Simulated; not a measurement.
# Lattice dynamics of BPd3C (built on the sites of a database entry of AlPt3C)

Aim: the vibrations of BPd3C (built on the sites of a database entry of AlPt3C), their spectra, and whether the structure is stable.

Program: an electronic-structure code. Level of theory: DFT PBEsol, scalar-relativistic, plane waves, PAW. Results are calculated unless marked as measured.

The structure was built from a prototype and need not be the compound's stable phase.

## Step 1: The starting structure

The structure is cubic, space group Pm-3m (No. 221). The conventional cell has a = 4.107 Å, b = 4.107 Å, c = 4.107 Å, α = 90.00°, β = 90.00°, γ = 90.00°. Nearest to B lie 12 Pd at 2.90 Å. Pd has 2 C at 2.05 Å and 4 B at 2.90 Å and 8 Pd at 2.90 Å nearest. Nearest to C lie 6 Pd at 2.05 Å. Farther neighbours are not listed.

As a file:

```cif
data_structure
_symmetry_space_group_name_H-M 'Pm-3m'
_symmetry_Int_Tables_number 221
_cell_length_a 4.1067
_cell_length_b 4.1067
_cell_length_c 4.1067
_cell_angle_alpha 90.000
_cell_angle_beta 90.000
_cell_angle_gamma 90.000
_cell_volume 69.26
loop_
_atom_site_label
_atom_site_type_symbol
_atom_site_symmetry_multiplicity
_atom_site_Wyckoff_symbol
_atom_site_fract_x
_atom_site_fract_y
_atom_site_fract_z
_atom_site_occupancy
B1 B 1 a 0.00000 0.00000 0.00000 1
Pd1 Pd 3 c 0.00000 0.50000 0.50000 1
C1 C 1 b 0.50000 0.50000 0.50000 1
```

## Step 2: Rough relaxation

A rough relaxation comes first, because large forces or stress need no tight tolerances yet.

File input.yaml:

```yaml
crystal:
  lattice:
    - [4.1067, 0.0, 0.0]
    - [0.0, 4.1067, 0.0]
    - [0.0, 0.0, 4.1067]
  atoms:
    - { symbol: B, position: [0.0, 0.0, 0.0] }
    - { symbol: Pd, position: [0.0, 0.5, 0.5] }
    - { symbol: Pd, position: [0.5, 0.0, 0.5] }
    - { symbol: Pd, position: [0.5, 0.5, 0.0] }
    - { symbol: C, position: [0.5, 0.5, 0.5] }
kpoints:
  mp_grid: { grid: [6, 6, 6] }
hamiltonian:
  xc: pbesol
scf:
  occupations: { method: gaussian, width: 0.1 }
output:
  forces: true
  stress: true
  eigenvalues: true
relax:
  adjacent_minimum: "off"
  f_tol: 0.05
  max_steps: 80
  cell: { stress_tol: 0.5 }
```

Run with:

```console
dft run input.yaml --threads 8 --pin off --max-ram 14336MiB --backend cpu --events-out ev --progress --plain --runs-dir out
```

Numbers of over 12 decimals in the logs are rounded to 6 here.

What it wrote:

```text
The last accepted step is kept in <dir> (removed where the run ends without a failure and the disk answers)
Engine: dft, aarch64-unknown-linux-gnu
Pseudopotentials: kind: paw
Pseudopotential: B, paw, valence charge 3, recommended cutoff 420 eV (normal), B.paw
Pseudopotential: Pd, paw, valence charge 18, recommended cutoff 420 eV (normal), Pd.paw
[...]
F+E_penalty+E_count = -21114.72601076 eV   max|allowed force component| = 1.114e-29 eV/Å   (the final SCF, on the basis selected at the relaxed cell)
  cell:  # Å, volume = 64.2721 Å³
    - [4.005661, 0, 0]
    - [0, 4.005661, 0]
    - [0, 0, 4.005661]
  atoms:
    - { symbol: B, position: [0, 0, 0] }
    - { symbol: Pd, position: [0, 0.5, 0.5] }
    - { symbol: Pd, position: [0.5, 0, 0.5] }
    - { symbol: Pd, position: [0.5, 0.5, 0] }
    - { symbol: C, position: [0.5, 0.5, 0.5] }
[key lines of the parts left out:]
SCF converged after 6 iterations
Free energy (F): -21114.726011 eV
Fermi energy:    16.049012 eV
P = ⅓ Tr σ = -0.3196 GPa (-3.196 kbar)
```

Elapsed: 1.8 s, on 8 threads of Arm Neoverse V2, shared host; peak memory 0.42 GiB.

Relaxation path:

| step | energy less that of the first step (eV) | largest force component (eV/Å) | pressure (GPa) | volume (Å³) |
| --- | --- | --- | --- | --- |
| 1 | 0.0000 | 0.0000 | -12.13 | 69.26 |
| 2 | -0.2097 | 0.0000 | 1.82 | 63.58 |
| 3 | -0.2123 | 0.0000 | -0.30 | 64.27 |
| 4* | -0.2083 | 0.0000 | -0.32 | 64.27 |

Relaxation steps marked * repeat the geometry before them on a plane-wave basis chosen anew for their cell, so energy and pressure can jump there.

Forces are held to the 48 operations that the run works with; a distortion that breaks them can't arise in this run.

```csv
"conventional cell, symmetrised",before,after,change
a (Å),4.107,4.006,-2.5 %
b (Å),4.107,4.006,-2.5 %
c (Å),4.107,4.006,-2.5 %
volume (Å³/atom),13.85,12.85,-7.2 %
```

The relaxed structure:

```xyz
5
Lattice="4.0057 0.0000 0.0000 0.0000 4.0057 0.0000 0.0000 0.0000 4.0057" Properties=species:S:1:pos:R:3 pbc="T T T"
B     0.0000    0.0000    0.0000
Pd    0.0000    2.0028    2.0028
Pd    2.0028    0.0000    2.0028
Pd    2.0028    2.0028    0.0000
C     2.0028    2.0028    2.0028
```

This step gave:

- pressure: -0.3196 GPa
- volume per atom: 12.85 Å³
- gap on the k-mesh: 0 eV

In this step the volume went from 13.85 to 12.85 Å³/atom.

## Step 3: Bringing the structure to rest

Harmonic phonons are second derivatives at a point where the forces vanish, and they are wanted at zero stress, so atoms and cell are relaxed first.

input.yaml, the sections that differ from step 2:

```yaml
crystal:
  lattice:
    - [4.0056605855, 0.0, 0.0]
    - [0.0, 4.0056605855, 0.0]
    - [0.0, 0.0, 4.0056605855]
  atoms:
    - { symbol: B, position: [0.0, 0.0, 0.0] }
    - { symbol: Pd, position: [0.0, 0.5, 0.5] }
    - { symbol: Pd, position: [0.5, 0.0, 0.5] }
    - { symbol: Pd, position: [0.5, 0.5, 0.0] }
    - { symbol: C, position: [0.5, 0.5, 0.5] }
kpoints:
  mp_grid: { grid: [8, 8, 8] }
relax:
  adjacent_minimum: "off"
  f_tol: 0.005
  max_steps: 80
  cell: { stress_tol: 0.05 }
# hamiltonian, scf, output: as in step 2
```

What it wrote:

```text
[...]
Crystal: 5 atoms, lattice volume = 64.272 Å³
Basis set: ecut = 420 eV, 1237 PW (Γ), exchange–correlation on 54×54×54 points (8 copies of the dense FFT grid, shifted against one another)
Bands: 37, of which v1, the nominal top of the filled ones, is band 31 counted from 1 (30 counted from 0)
Symmetry: 48 space group operations
[...]
k-points: 35 of 512
[...]
--- Relaxed structure (2 steps of the walk, 2 accepted, 1 SCFs on fresh bases) ---
[...]
cell:  # Å, volume = 64.2008 Å³
    - [4.004178, 0, 0]
    - [0, 4.004178, 0.0]
    - [0, 0.0, 4.004178]
  atoms:
    - { symbol: B, position: [0, 0, 0] }
    - { symbol: Pd, position: [0, 0.5, 0.5] }
    - { symbol: Pd, position: [0.5, 0, 0.5] }
    - { symbol: Pd, position: [0.5, 0.5, 0] }
    - { symbol: C, position: [0.5, 0.5, 0.5] }
[key lines of the parts left out:]
SCF converged after 8 iterations
Free energy (F): -21114.749518 eV
Fermi energy:    16.120945 eV
P = ⅓ Tr σ = 0.0107 GPa (0.107 kbar)
```

The job ended after 2.1 s (8 threads; peak memory 0.46 GiB; 13 s of CPU time).

Little changed from the start: no atom moved by 0.005 Å and no cell edge by 0.1 %.

This step gave:

| Property | Result |
| --- | --- |
| pressure | 0.01067 GPa |
| volume per atom | 12.84 Å³ |

In this step the volume went from 12.85 to 12.84 Å³/atom.

## Step 4: Relaxing to small forces for the phonons

Phonons need a cell at rest on their own settings, so the relaxation is repeated with tight tolerances on forces and stress on the k mesh and occupations of the first response run.

File input.yaml:

```yaml
crystal:
  lattice:
    - [4.0041783748, 0.0, 0.0]
    - [0.0, 4.0041783748, 0.0]
    - [0.0, 0.0, 4.0041783748]
  atoms:
    - { symbol: B, position: [0.0, 0.0, 0.0] }
    - { symbol: Pd, position: [0.0, 0.5, 0.5] }
    - { symbol: Pd, position: [0.5, 0.0, 0.5] }
    - { symbol: Pd, position: [0.5, 0.5, 0.0] }
    - { symbol: C, position: [0.5, 0.5, 0.5] }
kpoints:
  mp_grid: { grid: [8, 8, 8] }
hamiltonian:
  xc: pbesol
scf:
  occupations: { method: methfessel_paxton, width: 0.15 }
output:
  forces: true
  stress: true
  eigenvalues: true
relax:
  adjacent_minimum: "off"
  f_tol: 0.001
  max_steps: 60
  cell: { stress_tol: 0.01 }
```

What it wrote:

```text
[...]
Crystal: 5 atoms, lattice volume = 64.201 Å³
Basis set: ecut = 420 eV, 1237 PW (Γ), exchange–correlation on 54×54×54 points (8 copies of the dense FFT grid, shifted against one another)
Bands: 37, of which v1, the nominal top of the filled ones, is band 31 counted from 1 (30 counted from 0)
Symmetry: 48 space group operations
[...]
k-points: 35 of 512
[...]
--- Relaxed structure (2 steps of the walk, 2 accepted, 1 SCFs on fresh bases) ---
[...]
cell:  # Å, volume = 64.1860 Å³
    - [4.003872, 0, 0.0]
    - [0, 4.003872, 0]
    - [0, 0, 4.003872]
  atoms:
    - { symbol: B, position: [0, 0, 0] }
    - { symbol: Pd, position: [0, 0.5, 0.5] }
    - { symbol: Pd, position: [0.5, 0, 0.5] }
    - { symbol: Pd, position: [0.5, 0.5, 0] }
    - { symbol: C, position: [0.5, 0.5, 0.5] }
[key lines of the parts left out:]
SCF converged after 6 iterations
Free energy (F): -21114.738690 eV
Fermi energy:    16.123937 eV
P = ⅓ Tr σ = 0.0025 GPa (0.025 kbar)
```

It took 1.9 s on 8 threads; peak memory 0.47 GiB; 12 s of CPU time.

Little changed from the start: no atom moved by 0.005 Å and no cell edge by 0.1 %.

Numbers from this step:

| Quantity | Value |
| --- | --- |
| pressure | 0.002525 GPa |

The forces vanish by symmetry and the pressure is 0.003 GPa, within the tolerances set. The cell now holds 12.84 Å³/atom.

## Step 5: Linear response at the zone centre

The zone centre comes first: it holds the modes that light can see, as far as symmetry allows. No field response is asked, since the mesh shows no gap.

input.yaml, the sections that differ from step 4:

```yaml
crystal:
  lattice:
    - [4.0038716247, 0.0, 0.0]
    - [0.0, 4.0038716247, 0.0]
    - [0.0, 0.0, 4.0038716247]
  atoms:
    - { symbol: B, position: [0.0, 0.0, 0.0] }
    - { symbol: Pd, position: [0.0, 0.5, 0.5] }
    - { symbol: Pd, position: [0.5, 0.0, 0.5] }
    - { symbol: Pd, position: [0.5, 0.5, 0.0] }
    - { symbol: C, position: [0.5, 0.5, 0.5] }
output:
  eigenvalues: true
phonons:
  method: dfpt
# kpoints, hamiltonian, scf: as in step 4
# relax: removed
```

What it wrote:

```text
zone centre: on kpoints.mp_grid the ground state, and the responses unless they are solved on pairs of k-points, stand on 125 of the mesh's 512 k-points, reduced under 8 symmetry operations, with k and −k counted as one. Each operation leaves every solved displacement unchanged or reverses it
[...]
Crystal: 5 atoms, lattice volume = 64.186 Å³
Basis set: ecut = 420 eV, 1237 PW (Γ), exchange–correlation on 54×54×54 points (8 copies of the dense FFT grid, shifted against one another)
Bands: 37, of which v1, the nominal top of the filled ones, is band 31 counted from 1 (30 counted from 0)
Symmetry: 48 space group operations
k-points: 125 of 512 (irreducible under 8 space group operations)
[...]
SCF iter   1: F=—  HF=-21114.768585 eV  |F-HF|=—  |Δ(HF+E_count)|=         —  Δρ=1.22e-2  dr2=1.20e-1  ethr=1.77e-3  ⟨swp⟩=5.0  Hψ=17409  notcnv=0
[...]
SCF iter   9: F=-21114.738690 eV  HF=-21114.738690 eV  |F-HF|=7.28e-12  |Δ(HF+E_count)|=  1.09e-11  S|Δr|=    0.00e0  Δρ=1.05e-7  dr2=7.45e-12  ethr=1.00e-12  ⟨swp⟩=9.2  Hψ=21505  notcnv=0
SCF 1 converged in 9 iterations: F = -21114.738690 eV  dr2 = 7.45e-12
[...]
DFPT response loops at Γ: preconditioner auto → Kerker (q_TF=auto, 2.705 Å⁻¹) (partly filled bands, converged f_vac=0.000); β = 1.00, the filter's whole step (`scf.mixing.beta` (0.50) is not read by the response loops under this deck's `scf.mixing.preconditioner`; to damp them name `kerker` or `kerker_dos`, under which they read `scf.mixing.beta`, and type it under 1.00, their step now; both keys bind the ground state too); Broyden in place of MSR1
SCF converged after 9 iterations
[...]
Free energy (F): -21114.738690 eV
[...]
Internal energy: -21114.742141 eV  (E = F + TS)
E sigma→0 (E₀):  -21114.739553 eV
Entropy (-TS):   0.003451 eV (0.690 meV/atom)
Fermi energy:    16.123938 eV
[...]
--- Band table (eV; the first three rows and the last of 125) ---
  k-point 0: bands = [... 27 lower, 15.0689, 15.0689, 15.0689, 15.2073, 16.8770, 16.8770, 16.8770, 17.0067, ... 2 higher]
  k-point 1: bands = [... 27 lower, 15.0691, 15.1081, 15.2592, 15.2592, 16.4705, 17.0806, 17.0806, 17.7518, ... 2 higher]
  k-point 2: bands = [... 27 lower, 14.8288, 15.0696, 15.7065, 15.7065, 16.6550, 17.5778, 17.5778, 18.3793, ... 2 higher]
  k-point 124: bands = [... 27 lower, 14.1610, 14.9808, 14.9808, 14.9808, 15.5653, 18.4970, 18.4970, 18.4970, ... 2 higher]
--- Phonons (Γ-DFPT): 4 representative perturbations + reference, on 125 of 512 k-points (Σ response iterations 13) ---
  k mesh reduced under 8 symmetry operations, with k and −k counted as one. Each operation leaves every solved displacement unchanged or reverses it
  ASR residual: 8.697e-5 → 0.000e0 eV/Å²; symmetrization residual: 4.546e-6 eV/Å²
  ASR residual per site (eV/Å²): 2.34e-5 8.70e-5 8.70e-5 8.70e-5 3.53e-5
  Γ frequencies (cm⁻¹): -294.90 -294.90 -294.90 -98.08 -98.08 -98.08 0.00 0.00 0.00 57.09 57.09 57.09 453.38 453.38 453.38
  non-analytic LO–TO correction: not included (Born effective charges unavailable; polar crystals: no LO–TO splitting at Γ)
```

It took 20 s on 8 threads; peak memory 1.2 GiB.

This step gave:

- sum-rule residual before enforcement: 8.70e-5 eV/Å²
- point group: m-3m
- highest optical mode at the zone centre (no LO-TO term): 453.4 cm⁻¹
- lowest optical zone-centre mode: -294.9 cm⁻¹

Patterns of degenerate modes are one choice out of their space. The modes at Γ (shares of kinetic energy by element, %) (negative means imaginary):

```csv
mode,frequency (cm⁻¹),symmetry,B %,Pd %,C %
1,-294.9,T1u,84,12,4
2,-294.9,T1u,84,12,4
3,-294.9,T1u,84,12,4
4,-98.1,T2u,0,100,0
5,-98.1,T2u,0,100,0
6,-98.1,T2u,0,100,0
7,0.0,acoustic,3,93,4
8,0.0,acoustic,3,93,4
9,0.0,acoustic,3,93,4
10,57.1,T1u,12,68,20
11,57.1,T1u,12,68,20
12,57.1,T1u,12,68,20
13,453.4,T1u,0,26,73
14,453.4,T1u,0,26,73
15,453.4,T1u,0,26,73
```

Displacements in mode 2 (-294.9 cm⁻¹), the largest set to 1:
```
B1   1.00  0.17 -0.68
Pd2  0.04 -0.01  0.06
Pd3 -0.08  0.01  0.06
Pd4 -0.08 -0.01 -0.03
C5   0.20  0.03 -0.13
```

Displacements in mode 10 (57.1 cm⁻¹), the largest set to 1:
```
B1   0.16 -0.07 -0.83
Pd2 -0.10 -0.02 -0.27
Pd3  0.05  0.04 -0.27
Pd4  0.05 -0.02  0.50
C5  -0.19  0.08  1.00
```

Before it was imposed, the acoustic sum rule was missed by 8.7e-5 eV/Å². Small misses are needed for a sound result but don't prove that mesh and cutoff are converged. The lowest optical mode is imaginary, 294.9i cm⁻¹, so the energy falls along it.

(Continued in part 2 of 2.)

[Logs are printed without paths, hosts, clocks, repeated set-up lines and the standing remarks that a program may print on its own settings, such as how far it seeks lower states.]

[Hosts, paths, dates, database ids (printed as entryN), source tags and the programs' standing remarks are cut or masked in the printed files.]
